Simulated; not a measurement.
# TlH3 (model cell, started as ReO3 type): heat capacity C_V against temperature, fitted and tested on a withheld row

System: TlH3 (model cell, started as ReO3 type), 1 Tl and 3 H in the cell, space group Pm-3m. Cell as run: a = 3.896, b = 3.896, c = 3.896 Å, angles 90.0, 90.0, 90.0°, 4 atoms. From the study “Lattice dynamics of TlH3 (model cell, started as ReO3 type)”.

Method: DFT PBEsol, scalar-relativistic, plane waves, PAW. Settings shared by all rows: cutoff 420 eV, 12×12×12 k-mesh, 4×4×4 q-mesh, Methfessel-Paxton occupations, smearing width 0.2 eV. The program's warnings: eigensolver not converged. Spin-orbit coupling is left out, which can matter for the heavy elements here. A phonon run warned that its eigensolver left some bands unconverged in a pass. The starting cell was built on a prototype and not taken from a measurement, so the phase need not exist. These are harmonic frequencies at zero temperature: anharmonic shifts, linewidths and thermal expansion are left out.

Harmonic thermodynamic functions per atom, from the density of states. Interpolated from a 4×4×4 q mesh.

Results; the value marked ? is withheld:

```tsv
temperature (K)	heat capacity C_V (J/mol-atom/K)
0	0.00
50	4.05
100	6.64
200	11.67
300	15.31
400	17.80
500	19.54
600	20.76
700	21.65
800	?
900	22.77
1000	23.14
```

Fit the rows given and predict the heat capacity C_V at temperature = 800 K.

**Law.** At high temperature the harmonic heat capacity approaches 3R as C_V = 3R (1 − Θ²/20T²), a straight line in 1/T², with Θ the second-moment Debye temperature. Only rows above 0.85 × 3R are used. In symbols, C_V = c0 + c1 (10⁴/T²), with heat capacity C_V in J/mol-atom/K.

**Fit.** Least squares on 3 rows: the means are 0.0142513 for 10⁴/T² and 22.52 for the value; the sums about the means are Sxx = 5.9609e-5 and Sxy = -0.00846846. So c1 = Sxy/Sxx = -142.068 and c0 = 22.52 − c1 × 0.0142513 = 24.5447.

```tsv
temperature (K)	10⁴/T²	computed	fit	computed − fit
700	0.020408	21.65	21.645	0.005
900	0.012346	22.77	22.791	-0.021
1000	0.01	23.14	23.124	0.016
```

The intercept, 24.54, stands against 3R = 24.94 J/(mol K). From the slope, Θ = √(−20 × 10⁴ c1 / c0) = 1080 K. The 1/T⁴ term that the line leaves out flattens the slope, so this Θ is somewhat low.

**Prediction.** At temperature = 800 K, 10⁴/T² = 0.015625, so the law predicts 22.325 J/mol-atom/K. The computed value is 22.29 J/mol-atom/K, 0.035 below the prediction (0.2 % of it). The row lies between fitted rows, so this is an interpolation.

Cost of the run (DFPT phonons, PBEsol, TlH3, 4 atoms, k-mesh 12×12×12, cutoff 420 eV, q-mesh 4×4×4): 4.2 min of wall time on 4 threads of Intel Xeon 6975P-C (Granite Rapids), shared host.

[Logs are printed without paths, hosts, clocks, repeated set-up lines and the standing remarks that a program may print on its own settings, such as how far it seeks lower states.]

[Hosts, paths, dates, database ids (printed as entryN), source tags and the programs' standing remarks are cut or masked in the printed files.]
